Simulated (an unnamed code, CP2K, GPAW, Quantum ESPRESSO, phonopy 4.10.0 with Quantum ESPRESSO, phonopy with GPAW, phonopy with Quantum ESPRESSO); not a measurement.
# KCdI3 (Pm-3m): modes at Γ in several programs

Wanted: relaxed cell and Γ modes of KCdI3 (Pm-3m), from more than one program.

Calculated with Quantum ESPRESSO 7.5; DFT PBEsol, scalar-relativistic, plane waves, PseudoDojo norm-conserving pseudopotentials (first level).

The structure was built from a prototype and need not be the compound's stable phase.

## (1) Starting point

Symmetry: Pm-3m, No. 221, cubic system. Conventional cell: a = 6.111 Å, b = 6.111 Å, c = 6.111 Å, α = 90.00°, β = 90.00°, γ = 90.00°. K has 12 I at 4.32 Å nearest. Nearest to Cd lie 6 I at 3.06 Å. Nearest to I lie 2 Cd at 3.06 Å and 4 K at 4.32 Å. Farther neighbours and most contacts between anions are not listed.

## (2) A first look

A cheap run with smearing and empty bands tells whether the crystal has a gap, which sets the smearing width and the k meshes later on.

This step: DFT PBEsol, scalar-relativistic, plane waves, PAW; PAW set soft_1 (unnamed code).

The input, input.yaml:

```yaml
crystal:
  lattice:
    - [6.111, 0.0, 0.0]
    - [0.0, 6.111, 0.0]
    - [0.0, 0.0, 6.111]
  atoms:
    - { symbol: K, position: [0.0, 0.0, 0.0] }
    - { symbol: Cd, position: [0.5, 0.5, 0.5] }
    - { symbol: I, position: [0.5, 0.5, 0.0] }
    - { symbol: I, position: [0.5, 0.0, 0.5] }
    - { symbol: I, position: [0.0, 0.5, 0.5] }
kpoints:
  mp_grid: { grid: [4, 4, 4] }
hamiltonian:
  xc: pbesol
  pseudopotentials: { kind: paw, paw: { folder: soft_1 }, xc_functional: pbe }
scf:
  occupations: { method: gaussian, width: 0.1 }
output:
  forces: true
  stress: true
  eigenvalues: true
```

Command:

```console
> dft run input.yaml --threads 4 --pin off --max-ram 9216MiB --backend cpu --events-out ev --progress --plain --runs-dir out
```

Numbers of over 12 decimals in the logs are rounded to 6 here.

Log:

```text
Engine: dft, aarch64-unknown-linux-gnu
Pseudopotentials: kind: paw
Pseudopotential: K, paw, valence charge 9, recommended cutoff 420 eV (normal), soft_1/K.paw
Pseudopotential: Cd, paw, valence charge 20, recommended cutoff 420 eV (normal), soft_1/Cd.paw
Pseudopotential: I, paw, valence charge 17, recommended cutoff 420 eV (normal), soft_1/I.paw
Functional definition: PBEsol
  exchange = pbesol_x
  correlation = pbesol_c
Crystal: 5 atoms, lattice volume = 228.211 Å³
Basis set: ecut = 420 eV, 4457 PW (Γ), exchange–correlation on 90×90×90 points (8 copies of the dense FFT grid, shifted against one another)
Bands: 48, of which v1, the nominal top of the filled ones, is band 40 counted from 1 (39 counted from 0)
Symmetry: 48 space group operations
Space group: Pm-3m (ITA 221), of the structure as read, at distance tolerance 6.1e-5 Å
k-points: 10 of 64
Non-local potential: K, projectors of the file, l = 0: 3, l = 1: 2, l = 2: 2
[...]
--- Forces (eV/Å), atoms counted from 1 ---
  atom   1  K      0.00000000     0.00000000     0.00000000
  atom   2  Cd     0.00000000    -0.00000000    -0.00000000
  atom   3  I      0.00000000    -0.00000000    -0.00000000
  atom   4  I      0.00000000    -0.00000000    -0.00000000
  atom   5  I      0.00000000    -0.00000000     0.00000000
  max |Σ_I F_I| component: 3.67e-28 eV/Å
--- Stress (GPa, compression-positive) ---
       -2.066875       0.000000       0.000000
       -0.000000      -2.066875       0.000000
        0.000000       0.000000      -2.066875
  P = ⅓ Tr σ = -2.0669 GPa (-20.669 kbar)
--- Band table (eV; the first three rows and the last of 10) ---
  k-point 0: bands = [... 36 lower, 2.6412, 2.8166, 2.8459, 2.8459, 2.8459, 6.5710, 8.5057, 8.5057, ... 2 higher]
  k-point 1: bands = [... 36 lower, 2.5387, 2.5558, 2.7818, 2.7818, 4.2154, 7.1318, 8.6632, 9.0344, ... 2 higher]
  k-point 2: bands = [... 36 lower, 2.3878, 2.4756, 2.7552, 2.7552, 5.5727, 7.9848, 8.2516, 8.9307, ... 2 higher]
  k-point 9: bands = [... 36 lower, 3.0546, 3.2854, 3.2854, 3.2854, 7.2067, 7.3640, 7.3640, 7.3640, ... 2 higher]
[key lines of the parts left out:]
SCF converged after 9 iterations
Free energy (F): -32001.258260 eV
Fermi energy:    3.376725 eV
```

Run time: 2.2 s. Hardware: 4 threads of Arm Neoverse V1, shared host; peak memory 0.6 GiB.

Numbers from this step:

```
pressure          : -2.067 GPa
volume per atom   : 45.64 Å³
gap on the k-mesh : 0 eV
```

No gap opens on this mesh, so smearing is kept; the start stands at -2.1 GPa.

## (3) Relaxing the cell, Quantum ESPRESSO PBEsol

A level has its own equilibrium cell, which is sought here; levels that aren't relaxed below take the first one's cell. Plane waves with PseudoDojo NC potentials: the basis doesn't move with the atoms and converges with the cutoff.

This step: DFT PBEsol, scalar-relativistic, plane waves, PseudoDojo norm-conserving pseudopotentials (Quantum ESPRESSO 7.5).

The input, relax.py:

```python
import os
import numpy as np
from ase.io import read, write
from ase.calculators.espresso import Espresso, EspressoProfile
from ase.constraints import FixSymmetry
from ase.optimize import BFGS
from ase.filters import FrechetCellFilter

def calculator(label):
    return Espresso(profile=EspressoProfile(command='mpirun -n 4 pw.x -nk 4', pseudo_dir=os.path.abspath('pseudo')), directory=label,
                    pseudopotentials={'K': 'K.upf', 'Cd': 'Cd.upf', 'I': 'I.upf'}, kpts=(6, 6, 6),
                    input_data=dict(ecutwfc=107.0, ecutrho=428.0, occupations='smearing', smearing='fd', degauss=0.00735, conv_thr=1e-10,
                                    mixing_beta=0.7, electron_maxstep=200, tprnfor=True, tstress=True, disk_io='none'))

atoms = read('POSCAR')
atoms.set_constraint(FixSymmetry(atoms, symprec=1e-3))
atoms.calc = calculator('relax')
opt = BFGS(FrechetCellFilter(atoms), trajectory='relax.traj')
if not opt.run(fmax=0.002, steps=80):
    raise RuntimeError('relaxation not converged')
print('cell', atoms.cell.cellpar().round(4), 'volume per atom', round(atoms.get_volume() / len(atoms), 4))
```

The input, POSCAR:

```
K  Cd I 
 1.0000000000000000
     6.1109999999999998    0.0000000000000000    0.0000000000000000
     0.0000000000000000    6.1109999999999998    0.0000000000000000
     0.0000000000000000    0.0000000000000000    6.1109999999999998
 K   Cd  I  
   1   1   3
Direct
  0.0000000000000000  0.0000000000000000  0.0000000000000000
  0.5000000000000000  0.5000000000000000  0.5000000000000000
  0.5000000000000000  0.5000000000000000  0.0000000000000000
  0.5000000000000000  0.0000000000000000  0.5000000000000000
  0.0000000000000000  0.5000000000000000  0.5000000000000000
```

Command:

```console
> python relax.py
```

Log:

```text
[clock times left out]
Step          Energy          fmax
BFGS:    0    -6645.106423        0.577266
BFGS:    1    -6645.120458        0.558487
BFGS:    2    -6645.296981        0.005400
BFGS:    3    -6645.296996        0.001074
cell [ 5.864  5.864  5.864 90.    90.    90.   ] volume per atom 40.3275
```

Step by step:

| step | energy less that of the first step (eV) | volume (Å³) |
| --- | --- | --- |
| 1 | 0.0000 | 228.21 |
| 2 | -0.0140 | 227.08 |
| 3 | -0.1906 | 201.41 |
| 4 | -0.1906 | 201.64 |

| conventional cell, symmetrised | before | after | change |
| --- | --- | --- | --- |
| a (Å) | 6.111 | 5.864 | -4.0 % |
| b (Å) | 6.111 | 5.864 | -4.0 % |
| c (Å) | 6.111 | 5.864 | -4.0 % |
| volume (Å³/atom) | 45.64 | 40.33 | -11.6 % |

The relaxed structure:

```cif
data_structure
_symmetry_space_group_name_H-M 'P 1'
_symmetry_Int_Tables_number 1
_cell_length_a 5.8640
_cell_length_b 5.8640
_cell_length_c 5.8640
_cell_angle_alpha 90.000
_cell_angle_beta 90.000
_cell_angle_gamma 90.000
_cell_volume 201.64
loop_
_atom_site_label
_atom_site_type_symbol
_atom_site_fract_x
_atom_site_fract_y
_atom_site_fract_z
_atom_site_occupancy
K1 K 0.00000 0.00000 0.00000 1
Cd2 Cd 0.50000 0.50000 0.50000 1
I3 I 0.50000 0.50000 0.00000 1
I4 I 0.50000 0.00000 0.50000 1
I5 I 0.00000 0.50000 0.50000 1
```

Worked out from the results:

| Item | Value |
| --- | --- |
| volume per atom | 40.33 Å³ |

The cutoff is raised for this step, since the stress converges more slowly than the forces and a low one would shrink the cell.

## (4) Displaced cells, Quantum ESPRESSO PBEsol (own cell)

At the zone centre all cells move alike, so single atoms of the unit cell are moved, by 0.02 Å along the few directions that symmetry leaves unlike.

The input, forces.py:

```python
import os
import numpy as np
from ase.io import read, write
from ase.calculators.espresso import Espresso, EspressoProfile
from glob import glob

def calculator(label):
    return Espresso(profile=EspressoProfile(command='mpirun -n 4 pw.x -nk 4', pseudo_dir=os.path.abspath('pseudo')), directory=label,
                    pseudopotentials={'K': 'K.upf', 'Cd': 'Cd.upf', 'I': 'I.upf'}, kpts=(6, 6, 6),
                    input_data=dict(ecutwfc=94.0, ecutrho=376.0, occupations='smearing', smearing='fd', degauss=0.00735, conv_thr=1e-10,
                                    mixing_beta=0.7, electron_maxstep=200, tprnfor=True, tstress=False, disk_io='none'))

forces = []
for name in sorted(glob('POSCAR-*')):
    atoms = read(name, format='vasp')
    atoms.calc = calculator(name.replace('POSCAR', 'disp'))
    forces.append(atoms.get_forces())
    print(name, 'energy', round(atoms.get_potential_energy(), 6), 'eV  largest force', round(float(abs(forces[-1]).max()), 5), 'eV/A', flush=True)
np.save('forces.npy', np.array(forces))
```

The input, POSCAR:

```
K  Cd I 
 1.0000000000000000
     5.8639540999999964    0.0000000000000000    0.0000000000000000
     0.0000000000000000    5.8639540999999964    0.0000000000000000
     0.0000000000000000    0.0000000000000000    5.8639540999999964
 K   Cd  I  
   1   1   3
Direct
  0.0000000000000000  0.0000000000000000  0.0000000000000000
  0.5000000000000000  0.5000000000000000  0.5000000000000000
  0.5000000000000000  0.5000000000000000  0.0000000000000000
  0.5000000000000000  0.0000000000000000  0.5000000000000000
  0.0000000000000000  0.5000000000000000  0.5000000000000000
```

The input, displace.py:

```python
import phonopy
from phonopy.interface.calculator import read_crystal_structure, write_supercells_with_displacements

cell, info = read_crystal_structure('POSCAR', interface_mode='vasp')
ph = phonopy.Phonopy(cell, supercell_matrix=[1, 1, 1], primitive_matrix='P')
ph.generate_displacements(distance=0.02)
write_supercells_with_displacements('vasp', ph.supercell, ph.supercells_with_displacements)
ph.save('phonopy_disp.yaml')
print(len(ph.supercells_with_displacements), 'displaced supercells of', len(ph.supercell), 'atoms')
```

Command:

```console
> python displace.py
> python forces.py
```

Log:

```text
POSCAR-001 energy -6645.290507 eV  largest force 0.00294 eV/A
POSCAR-002 energy -6645.290121 eV  largest force 0.05456 eV/A
POSCAR-003 energy -6645.290031 eV  largest force 0.06199 eV/A
```

The largest force components lie between 0.0029 and 0.062 eV/Å; forces this small want a tight SCF.

## (5) From forces to phonons, Quantum ESPRESSO PBEsol (own cell)

Forces over shifts give the constants, symmetry fills in the rest, and the drift of the forces is removed so that the acoustic modes vanish at Γ.

The input, phonons.py:

```python
import numpy as np
import phonopy

ph = phonopy.load('phonopy_disp.yaml', produce_fc=False, is_nac=False)
f = np.load('forces.npy')
ph.forces = f - f.mean(axis=1, keepdims=True)
ph.produce_force_constants()
ph.symmetrize_force_constants()
ph.run_qpoints([[0, 0, 0]])
print('THz', np.round(ph.qpoints.frequencies[0], 3))
ph.set_irreps([0, 0, 0], degeneracy_tolerance=0.05)
ph.show_irreps()
```

Command:

```console
> python phonons.py
```

Log:

```text
THz [-1.121 -1.121 -1.121 -0.208 -0.208 -0.208 -0.     0.     0.     0.529
  0.529  0.529  3.571  3.571  3.571]

-------------------------------
  Irreducible representations
-------------------------------
q-point: [0. 0. 0.]
Point group: m-3m
Point group at q-point: m-3m

Original rotation matrices:

     1         2         3         4         5         6
 --------  --------  --------  --------  --------  --------
  1  0  0  -1  0  0   0 -1  0   0  1  0  -1  0  0   1  0  0
  0  1  0   0 -1  0   1  0  0  -1  0  0   0 -1  0   0  1  0
  0  0  1   0  0 -1   0  0  1   0  0 -1   0  0  1   0  0 -1

     7         8         9        10        11        12
 --------  --------  --------  --------  --------  --------
  0  1  0   0 -1  0   1  0  0  -1  0  0   0 -1  0   0  1  0
 -1  0  0   1  0  0   0 -1  0   0  1  0  -1  0  0   1  0  0
  0  0  1   0  0 -1   0  0 -1   0  0  1   0  0 -1   0  0  1

    13        14        15        16        17        18
 --------  --------  --------  --------  --------  --------
 -1  0  0   1  0  0   0  1  0   0 -1  0   0  0  1   0  0 -1
  0  1  0   0 -1  0   1  0  0  -1  0  0   1  0  0  -1  0  0
  0  0 -1   0  0  1   0  0 -1   0  0  1   0  1  0   0 -1  0

    19        20        21        22        23        24
 --------  --------  --------  --------  --------  --------
  0  0  1   0  0 -1   0  0  1   0  0 -1   0  0  1   0  0 -1
  0 -1  0   0  1  0  -1  0  0   1  0  0   0  1  0   0 -1  0
  1  0  0  -1  0  0   0 -1  0   0  1  0  -1  0  0   1  0  0

    25        26        27        28        29        30
 --------  --------  --------  --------  --------  --------
  0  0 -1   0  0  1   0  0 -1   0  0  1   0  0 -1   0  0  1
  1  0  0  -1  0  0   0 -1  0   0  1  0  -1  0  0   1  0  0
  0 -1  0   0  1  0  -1  0  0   1  0  0   0  1  0   0 -1  0

    31        32        33        34        35        36
 --------  --------  --------  --------  --------  --------
  0  0 -1   0  0  1   0  1  0   0 -1  0   1  0  0  -1  0  0
[...]
37        38        39        40        41        42
 --------  --------  --------  --------  --------  --------
[...]
43        44        45        46        47        48
 --------  --------  --------  --------  --------  --------
[...]
Transformation matrix:

 1.000  0.000  0.000
 0.000  1.000  0.000
 0.000  0.000  1.000

Rotation matrices after transformation matrix:

     E         i        C4        S4       C4^2       sgh
 --------  --------  --------  --------  --------  --------
[...]
C4        S4       C4^2       sgh       C2        sgd
 --------  --------  --------  --------  --------  --------
[...]
C4^2       sgh       C2        sgd       C3        S6
 --------  --------  --------  --------  --------  --------
[...]
C2        sgd       C3        S6        C4        S4
 --------  --------  --------  --------  --------  --------
[...]
C3        S6        C2        sgd       C3        S6
 --------  --------  --------  --------  --------  --------
[...]
C4        S4        C3        S6        C4        S4
 --------  --------  --------  --------  --------  --------
[...]
0  1  0   0 -1  0   0  0  1   0  0 -1   0  0  1   0  0 -1
  1  0  0  -1  0  0   1  0  0  -1  0  0   0 -1  0   0  1  0

    C3        S6        C2        sgd       C3        S6
 --------  --------  --------  --------  --------  --------
  0 -1  0   0  1  0  -1  0  0   1  0  0   0 -1  0   0  1  0
  0  0  1   0  0 -1   0  0  1   0  0 -1   0  0 -1   0  0  1
 -1  0  0   1  0  0   0  1  0   0 -1  0   1  0  0  -1  0  0

    C2        sgd       C3        S6        C4        S4
 --------  --------  --------  --------  --------  --------
 -1  0  0   1  0  0   0  1  0   0 -1  0   1  0  0  -1  0  0
  0  0 -1   0  0  1   0  0 -1   0  0  1   0  0 -1   0  0  1
  0 -1  0   0  1  0  -1  0  0   1  0  0   0  1  0   0 -1  0

Character table:

  1 (  -1.121): T1u
    ( 3,   0.0) ( 3, 180.0) ( 1,   0.0) ( 1, 180.0) ( 1, 180.0) ( 1,   0.0)
    ( 1,   0.0) ( 1, 180.0) ( 1, 180.0) ( 1,   0.0) ( 1, 180.0) ( 1,   0.0)
    ( 1, 180.0) ( 1,   0.0) ( 1, 180.0) ( 1,   0.0) ( 0,   0.0) ( 0,   0.0)
    ( 1, 180.0) ( 1,   0.0) ( 0,   0.0) ( 0,   0.0) ( 1,   0.0) ( 1, 180.0)
    ( 0,   0.0) ( 0,   0.0) ( 1, 180.0) ( 1,   0.0) ( 0,   0.0) ( 0,   0.0)
    ( 1,   0.0) ( 1, 180.0) ( 0,   0.0) ( 0,   0.0) ( 1,   0.0) ( 1, 180.0)
    ( 0,   0.0) ( 0,   0.0) ( 1, 180.0) ( 1,   0.0) ( 0,   0.0) ( 0,   0.0)
    ( 1, 180.0) ( 1,   0.0) ( 0,   0.0) ( 0,   0.0) ( 1,   0.0) ( 1, 180.0)

  4 (  -0.208): T2u
    ( 3,   0.0) ( 3, 180.0) ( 1, 180.0) ( 1,   0.0) ( 1, 180.0) ( 1,   0.0)
    ( 1, 180.0) ( 1,   0.0) ( 1, 180.0) ( 1,   0.0) ( 1,   0.0) ( 1, 180.0)
    ( 1, 180.0) ( 1,   0.0) ( 1,   0.0) ( 1, 180.0) ( 0,   0.0) ( 0,   0.0)
    ( 1,   0.0) ( 1, 180.0) ( 0,   0.0) ( 0,   0.0) ( 1, 180.0) ( 1,   0.0)
    ( 0,   0.0) ( 0,   0.0) ( 1,   0.0) ( 1, 180.0) ( 0,   0.0) ( 0,   0.0)
    ( 1, 180.0) ( 1,   0.0) ( 0,   0.0) ( 0,   0.0) ( 1, 180.0) ( 1,   0.0)
    ( 0,   0.0) ( 0,   0.0) ( 1,   0.0) ( 1, 180.0) ( 0,   0.0) ( 0,   0.0)
    ( 1,   0.0) ( 1, 180.0) ( 0,   0.0) ( 0,   0.0) ( 1, 180.0) ( 1,   0.0)

  7 (  -0.000): T1u
[...]
10 (   0.529): T1u
[...]
13 (   3.571): T1u
    ( 3,   0.0) ( 3, 180.0) ( 1,   0.0) ( 1, 180.0) ( 1, 180.0) ( 1,   0.0)
    ( 1,   0.0) ( 1, 180.0) ( 1, 180.0) ( 1,   0.0) ( 1, 180.0) ( 1,   0.0)
    ( 1, 180.0) ( 1,   0.0) ( 1, 180.0) ( 1,   0.0) ( 0,   0.0) ( 0,   0.0)
    ( 1, 180.0) ( 1,   0.0) ( 0,   0.0) ( 0,   0.0) ( 1,   0.0) ( 1, 180.0)
    ( 0,   0.0) ( 0,   0.0) ( 1, 180.0) ( 1,   0.0) ( 0,   0.0) ( 0,   0.0)
    ( 1,   0.0) ( 1, 180.0) ( 0,   0.0) ( 0,   0.0) ( 1,   0.0) ( 1, 180.0)
    ( 0,   0.0) ( 0,   0.0) ( 1, 180.0) ( 1,   0.0) ( 0,   0.0) ( 0,   0.0)
    ( 1, 180.0) ( 1,   0.0) ( 0,   0.0) ( 0,   0.0) ( 1,   0.0) ( 1, 180.0)
```

Numbers from this step:

| Item | Value |
| --- | --- |
| highest optical zone-centre mode (no LO-TO term) | 119.1 cm⁻¹ |
| lowest optical zone-centre mode | -37.38 cm⁻¹ |

No LO-TO term; unit eigenvectors of the mass-weighted matrix. Modes at Γ, with each element's share of the kinetic energy (negative means imaginary):

| mode | frequency (cm⁻¹) | symmetry | K % | Cd % | I % |
| --- | --- | --- | --- | --- | --- |
| 1 | -37.4 | T1u | 77 | 3 | 21 |
| 2 | -37.4 | T1u | 77 | 3 | 21 |
| 3 | -37.4 | T1u | 77 | 3 | 21 |
| 4 | -7.0 | T2u | 0 | 0 | 100 |
| 5 | -7.0 | T2u | 0 | 0 | 100 |
| 6 | -7.0 | T2u | 0 | 0 | 100 |
| 7 | 0.0 | T1u | 7 | 21 | 72 |
| 8 | 0.0 | T1u | 7 | 21 | 72 |
| 9 | 0.0 | T1u | 7 | 21 | 72 |
| 10 | 17.6 | T1u | 16 | 47 | 38 |
| 11 | 17.6 | T1u | 16 | 47 | 38 |
| 12 | 17.6 | T1u | 16 | 47 | 38 |
| 13 | 119.1 | T1u | 0 | 30 | 70 |
| 14 | 119.1 | T1u | 0 | 30 | 70 |
| 15 | 119.1 | T1u | 0 | 30 | 70 |

Displacements in mode 1 (-37.4 cm⁻¹), the largest set to 1:
```
K1   0.01 -0.07  1.00
Cd2  0.00 -0.01  0.11
I3   0.00  0.01  0.00
I4   0.00  0.00 -0.20
I5   0.00  0.01 -0.20
```

Displacements in mode 14 (119.1 cm⁻¹), the largest set to 1:
```
K1   0.00 -0.02 -0.02
Cd2  0.00 -0.62 -0.71
I3   0.00 -0.16  1.00
I4   0.00  0.87 -0.18
I5   0.00 -0.16 -0.18
```

The lowest optical mode at Γ is imaginary, 37i cm⁻¹.

## (6) Displaced cells, GPAW LDA

Plane waves don't move with the atoms and converge with the cutoff; the PAW setups add fixed atomic parts.

This step: DFT LDA, scalar-relativistic, plane waves, GPAW PAW setups (GPAW 26.7.0).

The input, forces.py:

```python
import os
import numpy as np
from ase.io import read, write
from gpaw import GPAW, PW, FermiDirac
from glob import glob
from ase.parallel import parprint, world

def calculator(label):
    return GPAW(mode=PW(600), xc='LDA', kpts={'size': (6, 6, 6), 'gamma': True}, occupations=FermiDirac(0.1),
                convergence={'forces': 1e-4, 'density': 1e-7}, maxiter=200, txt=label + '.txt')

forces = []
for name in sorted(glob('POSCAR-*')):
    atoms = read(name, format='vasp')
    atoms.calc = calculator(name.replace('POSCAR', 'disp'))
    forces.append(atoms.get_forces())
    parprint(name, 'energy', round(atoms.get_potential_energy(), 6), 'eV  largest force', round(float(abs(forces[-1]).max()), 5), 'eV/A', flush=True)
if world.rank == 0:
    np.save('forces.npy', np.array(forces))
```

POSCAR is that of step 4.

displace.py is that of step 4.

Command:

```console
> python displace.py
> mpirun -n 4 gpaw python forces.py
```

Log:

```text
POSCAR-001 energy -13.077178 eV  largest force 0.00529 eV/A
POSCAR-002 energy -13.076812 eV  largest force 0.04941 eV/A
POSCAR-003 energy -13.076726 eV  largest force 0.0576 eV/A
```

Numbers from this step:

```
net force left over, by displaced cell : 1.00e-5, 0, 1.00e-5 eV/Å
```

The largest force components lie between 0.0053 and 0.058 eV/Å.

(Part 1 of 2 ends here.)

[Host names and launcher messages were left out of these logs when they were recorded.]

[Logs are printed without paths, hosts, clocks, repeated set-up lines and the standing remarks that a program may print on its own settings, such as how far it seeks lower states.]

[Hosts, paths, dates, database ids (printed as entryN), source tags and the programs' standing remarks are cut or masked in the printed files.]
